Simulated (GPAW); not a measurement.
## Optical response of TiTe2

Aim: the dielectric function of TiTe2, and the optical constants that follow from it.

Program: GPAW 26.7.0. Level of theory: DFT, LDA, plane-wave PAW (GPAW data sets), scalar-relativistic, RPA, optical limit. Results are calculated unless marked as measured.

## 1. The structure

It takes space group P-3m1 (No. 164, trigonal). The conventional cell has a = 3.777 Å, b = 3.777 Å, c = 6.498 Å, α = 90.00°, β = 90.00°, γ = 120.00°. Nearest to Te lie 3 Ti at 2.77 Å. Ti has 6 Te at 2.77 Å nearest. Farther neighbours and most contacts between anions are not listed.

Coordinates:

```
Te Ti
1.0
     3.77700    0.00000    0.00000
    -1.88850    3.27098    0.00000
     0.00000    0.00000    6.49800
Te Ti
2 1
Direct
  0.33333 0.66667 0.73720
  0.66667 0.33333 0.26280
  0.00000 0.00000 0.00000
```

## 2. Ground state

The self-consistent density comes first; it also tells whether there is a gap, which decides the occupations and the need for a Drude term.

This step: DFT, LDA, plane-wave PAW (GPAW data sets), scalar-relativistic, ground state (GPAW 26.7.0).

Input file gs.py:

```python
from ase import Atoms
from ase.dft.bandgap import bandgap
from gpaw import GPAW, PW, FermiDirac

atoms = Atoms(['Te', 'Te', 'Ti'],
              cell=[[3.777000000004, 0.000000000000, 0.000000000000],
                    [-1.888500000002, 3.270977950097, 0.000000000000],
                    [0.000000000000, 0.000000000000, 6.498000000000]],
              scaled_positions=[[0.333333333333, 0.666666666667, 0.737200000000],
                                [0.666666666667, 0.333333333333, 0.262800000000],
                                [0.000000000000, 0.000000000000, 0.000000000000]],
              pbc=[True, True, True])
atoms.calc = GPAW(mode=PW(450), xc='LDA', kpts={'size': (9, 9, 4), 'gamma': True},
                  occupations=FermiDirac(0.05), maxiter=150, txt='gs.txt')
print('energy (eV)', atoms.get_potential_energy())
print('Fermi level (eV)', atoms.calc.get_fermi_level())
print('valence electrons', atoms.calc.get_number_of_electrons())
print('gap (eV)', bandgap(atoms.calc, output=None)[0])
print('direct gap (eV)', bandgap(atoms.calc, direct=True, output=None)[0])
atoms.calc.write('gs.gpw')
```

Launch:

```
> OMP_NUM_THREADS=1 python gs.py
```

Numbers of over 12 decimals in the logs are rounded to 6 here.

The log of the run:

```text
__  _  _
 | _ |_)|_||  |
 |__||  | ||/\| - 26.7.0

Versions:
  Python: 3.12.14
  ASE:    3.29.0
  Numpy:  2.5.5
  Scipy:  1.18.1
  Libxc:  7.0.0

Input parameters:
  mode=PW(ecut=450.000000),
  kpts=MonkhorstPack(size=(9, 9, 4), gamma=True),
  maxiter=150,
  occupations=Occupations(name='fermi-dirac', width=0.05, fixmagmom=False),
  xc=XC(name='LDA')

Diagonalizing LCAO Hamiltonian
Converting LCAO to pw mode

        Te

            Te

       Ti

Atoms  # Å, Bohr magnetons
|   | symbol |         x |        y |        z |    initial magnetic moments |
| 0 |     Te | -0.000000 | 2.180652 | 4.790326 | ( 0.0000,  0.0000,  0.0000) |
| 1 |     Te |  1.888500 | 1.090326 | 1.707674 | ( 0.0000,  0.0000,  0.0000) |
| 2 |     Ti |  0.000000 | 0.000000 | 0.000000 | ( 0.0000,  0.0000,  0.0000) |

Unit cell  # Å
| periodic |         x |        y |        z |  lengths |     angles |
|      yes |  3.777000 | 0.000000 | 0.000000 | 3.777000 |  90.000000 |
|      yes | -1.888500 | 3.270978 | 0.000000 | 3.777000 |  90.000000 |
|      yes |  0.000000 | 0.000000 | 6.498000 | 6.498000 | 120.000000 |

Number of symmetries: 12
Symmetry operations  # r_c * U_cc + t_c -> r_c
|    | kind |            matrix            |
|  0 |  σ   |  1, 1, 0,  0,-1, 0,  0, 0, 1 |
|  1 |  S6  |  1, 1, 0, -1, 0, 0,  0, 0,-1 |
|  2 |  E   |  1, 0, 0,  0, 1, 0,  0, 0, 1 |
|  3 |  C2  |  1, 0, 0, -1,-1, 0,  0, 0,-1 |
|  4 |  C2  |  0, 1, 0,  1, 0, 0,  0, 0,-1 |
|  5 |  C3  |  0, 1, 0, -1,-1, 0,  0, 0, 1 |
|  6 |  S6  |  0,-1, 0,  1, 1, 0,  0, 0,-1 |
|  7 |  σ   |  0,-1, 0, -1, 0, 0,  0, 0, 1 |
|  8 |  σ   | -1, 0, 0,  1, 1, 0,  0, 0, 1 |
|  9 |  i   | -1, 0, 0,  0,-1, 0,  0, 0,-1 |
| 10 |  C3  | -1,-1, 0,  1, 0, 0,  0, 0, 1 |
| 11 |  C2  | -1,-1, 0,  0, 1, 0,  0, 0,-1 |

BZ-sampling:
  Number of BZ points: 324
  Number of IBZ points: 43

  Monkhorst-Pack size: [9, 9, 4]
  Monkhorst-Pack shift: [0.0, 0.0, 0.125]

K-points  # in reciprocal-cell coordinates
|     |                                coordinates |     weight |
|   0 | (  0.00000000,   0.00000000,   0.00000000) | 0.00308642 |
|   1 | (  0.00000000,   0.00000000,   0.25000000) | 0.00617284 |
|   2 | (  0.00000000,   0.00000000,   0.50000000) | 0.00308642 |
|   3 | (  0.11111111,   0.00000000,  -0.25000000) | 0.01851852 |
|   4 | (  0.11111111,   0.00000000,   0.00000000) | 0.01851852 |
|   5 | (  0.11111111,   0.00000000,   0.25000000) | 0.01851852 |
|   6 | (  0.11111111,   0.00000000,   0.50000000) | 0.01851852 |
|   7 | (  0.22222222,  -0.11111111,   0.00000000) | 0.01851852 |
|   8 | (  0.22222222,  -0.11111111,   0.25000000) | 0.03703704 |
|   9 | (  0.22222222,  -0.11111111,   0.50000000) | 0.01851852 |
| ... |                                            |            |
|  42 | (  0.44444444,   0.44444444,   0.50000000) | 0.01851852 |

Plane wave coefficients: 1786
Cutoff: 450.000000 eV

Spin-components: 1 (collinear spins)
Bands:           19
Projectors:      16
Spin-degeneracy: 2
Datatype:        complex128

Parallelization:
  kpt:    1
  domain: 1
  band:   1

Density:
  Valence electrons: 24.0
  Components: 1
  Grid points: [20 20 32]
  Charge: 0.0  # |e|

Potential:
  Grid points: [20 20 32]

species:
  Te:
    name:    Tellurium
    id:
    Z:       52.0
    valence: 6
    core:    46
    charge:  0.0  # [|e|]
    compensation charges:
      type: gauss
      rc: 0.36  # [Å]
      lmax: 2
    cutoffs:
      filter: 2.09  # [Å]
      core: 3.17  # [Å]
    projectors
    | kind |    occ | energy [eV] | rcut [Å] |
    |   5s |  2.000 |     -15.337 |    1.180 |
    |   5p |  4.000 |      -6.113 |    1.196 |
    |    s |        |      11.875 |    1.180 |
    |    p |        |      21.098 |    1.196 |
    |    d |        |       0.000 |    1.238 |

    Using partial waves for Te as LCAO basis

  Ti:
    name:    Titanium
    id:
    Z:       22.0
    valence: 12
    core:    10
    charge:  0.0  # [|e|]
    compensation charges:
      type: gauss
      rc: 0.38  # [Å]
      lmax: 2
    cutoffs:
      filter: 2.23  # [Å]
      core: 1.02  # [Å]
    projectors
    | kind |    occ | energy [eV] | rcut [Å] |
    |   3s |  2.000 |     -62.257 |    1.270 |
    |   4s |  2.000 |      -4.593 |    1.270 |
    |   3p |  6.000 |     -38.791 |    1.058 |
    |   4p |  0.000 |      -1.536 |    1.058 |
    |   3d |  2.000 |      -4.463 |    1.058 |
    |    d |        |      22.748 |    1.058 |

    Using partial waves for Ti as LCAO basis

Reference energy: -392448.941346  # eV

eigensolver:
  PPCG
  Converge bands: occupied
  niter=2

density mixing:
  MSR1-Mixer
  Pratt-step length: 0.05
  Maximum mixing coefficient: 0.75
  Old densities: 10
  SVD Regularization: 0.005
  Good broyden scale: 1.0
  Trust region scale: 1.0
  Backstep threshold: 4.0
  History deletion threshold: 6.0
  Fourier metric: weight=20.0, sigma=0.015

occupation numbers:
  Fermi-Dirac:
    width: 0.0500  # eV

poisson solver:
  ecut: 3600.000000  # eV

xc functional:
  name: None

convergence criteria:
- Maximum [total energy] change in last 3 cyles: 0.0005 eV / valence electron
- Maximum integral of absolute [dens]ity change: 0.0001 electrons / valence electron
- Maximum integral of absolute [eigenst]ate change: 4e-08 eV^2 / valence electron
maximum number of iterations: 150

SCF iterations
|iter     |      energy | eigst |  dens |
|iter:   1||  -17.524314 | +0.01 |       |
|iter:   2||  -17.482103 | -2.20 | -1.24 |
|iter:   3||  -17.747865 | -1.22 | -1.28 |
|iter:   4||  -17.502125 | -1.54 | -1.13 |
|iter:   5||  -17.312813 | -2.20 | -1.32 |
|iter:   6||  -17.312268 | -2.86 | -1.92 |
|iter:   7||  -17.309913c| -3.79 | -2.36 |
|iter:   8||  -17.309827c| -4.55 | -3.01 |
|iter:   9||  -17.309826c| -6.36 | -4.01c|
|iter:  10||  -17.309826c| -7.49c| -4.61c|

Converged in 10 steps
SCF loop duration: 18.829 s (1.883 s/step)
Energy contributions relative to reference atoms: (reference = -392448.941346)

Energy contributions:
  Kinetic:          20.986727
  Coulomb:         -21.598085
  Zero:              0.199421
  External:          0.000000
  Xc:              -16.891785
  Entropy:          -0.012207
  Spinorbit:         0.000000
  ----------------------------
  Free energy:     -17.315929
  Extrapolated:    -17.309826

dipole moment: (-6.030145, -10.444517, -20.748678)  # |e|*Ang

Fermi level: 6.332
Eigenvalues  # (at kpt = [0.000, 0.000, 0.000])
| band index |      eig [eV] | occ [0-2] |
|          0 |       -50.532 |     2.000 |
|          1 |       -27.104 |     2.000 |
|          2 |       -27.104 |     2.000 |
|          3 |       -27.068 |     2.000 |
|          4 |        -6.091 |     2.000 |
|          5 |        -4.605 |     2.000 |
|          6 |         1.128 |     2.000 |
|          7 |         4.667 |     2.000 |
|          8 |         4.667 |     2.000 |
|          9 |         6.646 |     0.004 |
|         10 |         6.711 |     0.001 |
|         11 |         6.711 |     0.001 |
|         12 |         6.918 |     0.000 |
|         13 |         7.401 |     0.000 |
|         14 |         7.401 |     0.000 |
|         15 |         9.405 |     0.000 |
|         16 |         9.405 |     0.000 |
|        ... |               |           |
|         18 |        12.107 |     0.000 |

No gap
No difference between direct/indirect transitions

--- standard output ---
energy (eV) -17.309826
Fermi level (eV) 6.332472
valence electrons 24.0
gap (eV) 0.0
direct gap (eV) 0.0
```

Elapsed: 21 s, on 1 thread of Arm Neoverse V1, shared host; peak memory 0.17 GiB.

Numbers from this step:

```
energy       : -17.31 eV
Fermi energy : 6.332 eV
electrons    : 24
```

There are states at the Fermi level within the smearing, so the occupations stay smeared and the carriers get a Drude term.

## 3. Bands for the response

At the fixed density, many empty bands are solved on the mesh of the response, since the spectrum sums over them.

This step: DFT, LDA, plane-wave PAW (GPAW data sets), scalar-relativistic, bands at fixed density (GPAW 26.7.0).

Input file nscf.py:

```python
from ase.dft.bandgap import bandgap
from gpaw import GPAW, FermiDirac

calc = GPAW('gs.gpw').fixed_density(kpts={'size': (16, 16, 8), 'gamma': True}, nbands=57, convergence={'bands': 51},
                                    occupations=FermiDirac(0.05), txt='nscf.txt')
print('gap (eV)', bandgap(calc, output=None)[0])
print('direct gap (eV)', bandgap(calc, direct=True, output=None)[0])
print('top band over the Fermi level (eV)', min(calc.get_eigenvalues(kpt=k)[50] for k in range(len(calc.get_ibz_k_points()))) - calc.get_fermi_level())
calc.write('full.gpw', mode='all')
```

Launch:

```
> OMP_NUM_THREADS=1 python nscf.py
```

The log of the run:

```text
Diagonalizing LCAO Hamiltonian
Converting LCAO to pw mode
convergence criteria:
- Maximum integral of absolute [eigenst]ate change: 4e-08 eV^2 / valence electron
maximum number of iterations: 150

SCF iterations
|iter     |      energy | eigst |  dens |
|iter:   1||             | +3.56 |       |
|iter:   2||             | +2.29 |       |
|iter:   3||             | +1.31 |       |
|iter:   4||             | +0.12 |       |
|iter:   5||             | -0.77 |       |
|iter:   6||             | -1.69 |       |
|iter:   7||             | -2.37 |       |
|iter:   8||             | -3.22 |       |
|iter:   9||             | -3.90 |       |
|iter:  10||             | -4.70 |       |
|iter:  11||             | -5.32 |       |
|iter:  12||             | -6.02 |       |
|iter:  13||             | -6.54 |       |
|iter:  14||             | -7.00 |       |
|iter:  15||             | -7.34 |       |
|iter:  16||             | -7.63c|       |
SCF steps: 16
  __  _  _
 | _ |_)|_||  |
 |__||  | ||/\| - 26.7.0

Versions:
  Python: 3.12.14
  ASE:    3.29.0
  Numpy:  2.5.5
  Scipy:  1.18.1
  Libxc:  7.0.0

Input parameters:
  mode=PW(ecut=450.000000),
  convergence={'bands': 51},
  gpts=array([20, 20, 32]),
  kpts=MonkhorstPack(size=(16, 16, 8), gamma=True),
  maxiter=150,
  nbands=57,
  occupations=Occupations(name='fermi-dirac', width=0.05, fixmagmom=False),
  parallel={},
  xc=XC(name='LDA')

--- standard output ---
gap (eV) 0.0
direct gap (eV) 0.0
top band over the Fermi level (eV) 26.332807
```

Elapsed: 7.1 min, on 1 thread; peak memory 0.58 GiB.

## 4. Dielectric function, RPA

Local fields let the induced charge screen the field inside the cell, which as a rule lowers ε, most along directions where the density is uneven.

This step: DFT, LDA, plane-wave PAW (GPAW data sets), scalar-relativistic, RPA, optical limit (GPAW 26.7.0).

Input file df.py:

```python
from gpaw.response.df import DielectricFunction

df = DielectricFunction('full.gpw', frequencies={'type': 'nonlinear', 'domega0': 0.03, 'omega2': 8},
                        ecut=50,
                        eta=0.15,
                        nbands=51,
                        rate=0.05,
                        txt='df.txt')
for direction in ['x', 'z']:
    df.get_dielectric_function(xc='RPA', direction=direction, filename=f'df_{direction}.csv')
```

Launch:

```
> OMP_NUM_THREADS=1 python df.py
```

The log of the run:

```text
Using integrator: PointIntegrator
NonLinearFrequencyDescriptor(from 0.000 to 89.005 eV, 530 points)
Nonperiodic BCs:  [False False False]
Using integrator: PointIntegrator
NonLinearFrequencyDescriptor(from 0.000 to 89.005 eV, 530 points)
Nonperiodic BCs:  [False False False]
Using integrator: PointIntegrator

Calculating chi0 body with:
    Ground state adapter containing:
    Number of spins: 1
    Number of kpoints: 2048
    Number of irreducible kpoints: 213
    Number of completely occupied states: 9
    Number of partially occupied states: 13

    Linear response parametrization:
    q_c: [0.0, 0.0, 0.0]
    Number of frequency points: 530
    Planewave cutoff: 50.0
    Number of bands: 51
    Number of planewaves: 67
    Broadening (eta): 0.15

Integrating chi0 body.

Symmetries of q_c:
    Direct symmetries (Uq -> q): 12
    Indirect symmetries (TUq -> q): 0
In total 12 allowed symmetries.

213 groups of equivalent kpoints. 89.599609375% reduction.

Integral kind: spectral function

Calculating chi0 optical extensions with:
    Ground state adapter containing:
    Number of spins: 1
    Number of kpoints: 2048
    Number of irreducible kpoints: 213
    Number of completely occupied states: 9
    Number of partially occupied states: 13

    Linear response parametrization:
    Number of frequency points: 530
    Planewave cutoff: 50.0
    Number of bands: 51
    Number of planewaves: 67
    Broadening (eta): 0.15
Integrating chi0 head and wings.

Symmetries of q_c:
    Direct symmetries (Uq -> q): 12
    Indirect symmetries (TUq -> q): 0
In total 12 allowed symmetries.

213 groups of equivalent kpoints. 89.599609375% reduction.

Integral kind: spectral function wings

Calculating drude chi0 with:
    Number of frequency points:530
    Plasma frequency decay rate: 0.05 eV

    Ground state adapter containing:
    Number of spins: 1
    Number of kpoints: 2048
    Number of irreducible kpoints: 213
    Number of completely occupied states: 9
    Number of partially occupied states: 13

Symmetries of q_c:
    Direct symmetries (Uq -> q): 12
    Indirect symmetries (TUq -> q): 0
In total 12 allowed symmetries.

213 groups of equivalent kpoints. 89.599609375% reduction.

Integral kind: intraband
Plasma frequency:
[[3.38-0.j 0.  +0.j 0.  +0.j]
 [0.  -0.j 3.38-0.j 0.  +0.j]
 [0.  +0.j 0.  -0.j 2.2 +0.j]]
```

Run time: 62 s. Hardware: 1 thread; peak memory 0.37 GiB.

Numbers from this step:

| Item | Value |
| --- | --- |
| main peak of the optical conductivity above 1 eV, first axis | 7.344 eV |
| centre of weight of the strongest loss peak in the window | 18.09 eV |

Some rows of df_x.csv (energy; Re and Im without local fields; Re and Im with them):

```text
0.000000, 4624.696214, -0.000000, 4623.671203, -0.000000
0.555532, -0.539937, 35.578263, -1.258650, 34.954579
1.143969, -6.240162, 24.720704, -6.407836, 24.971148
1.768324, 0.634933, 11.610092, -0.136390, 11.490256
2.431988, 2.070873, 10.077463, 1.467050, 9.714055
3.138794, 1.729751, 9.780928, 1.306534, 9.159584
3.893091, 0.094067, 9.220211, 0.239707, 8.819791
4.699832, -1.153407, 6.646948, -1.269837, 6.573055
5.564682, -0.683564, 4.165408, -1.018243, 4.090242
6.494155, 1.844541, 4.421676, 1.212583, 3.922005
7.495775, -0.359553, 6.518965, -0.386339, 5.648529
8.578281, -1.984244, 4.699728, -1.613502, 4.019371
9.751884, -1.949715, 2.914549, -1.457272, 2.482349
11.028587, -1.263010, 1.743537, -0.948980, 1.495200
12.422601, -1.168047, 1.361293, -0.731168, 1.308069
13.950874, -0.857827, 0.763938, -0.460607, 0.980116
15.633783, -0.383482, 0.413823, -0.319154, 0.615683
17.496047, -0.017413, 0.253039, -0.007557, 0.321347
19.567954, 0.216655, 0.195730, 0.243918, 0.244394
21.887015, 0.407026, 0.163204, 0.442490, 0.200932
24.500258, 0.530920, 0.107132, 0.529649, 0.184296
```

(Part 1 of 2 ends here.)

[Machine, clock and banner lines and Python warnings are left out of the logs.]

[Logs are printed without paths, hosts, clocks, repeated set-up lines and the standing remarks that a program may print on its own settings, such as how far it seeks lower states.]

[Hosts, paths, dates, database ids (printed as entryN), source tags and the programs' standing remarks are cut or masked in the printed files.]
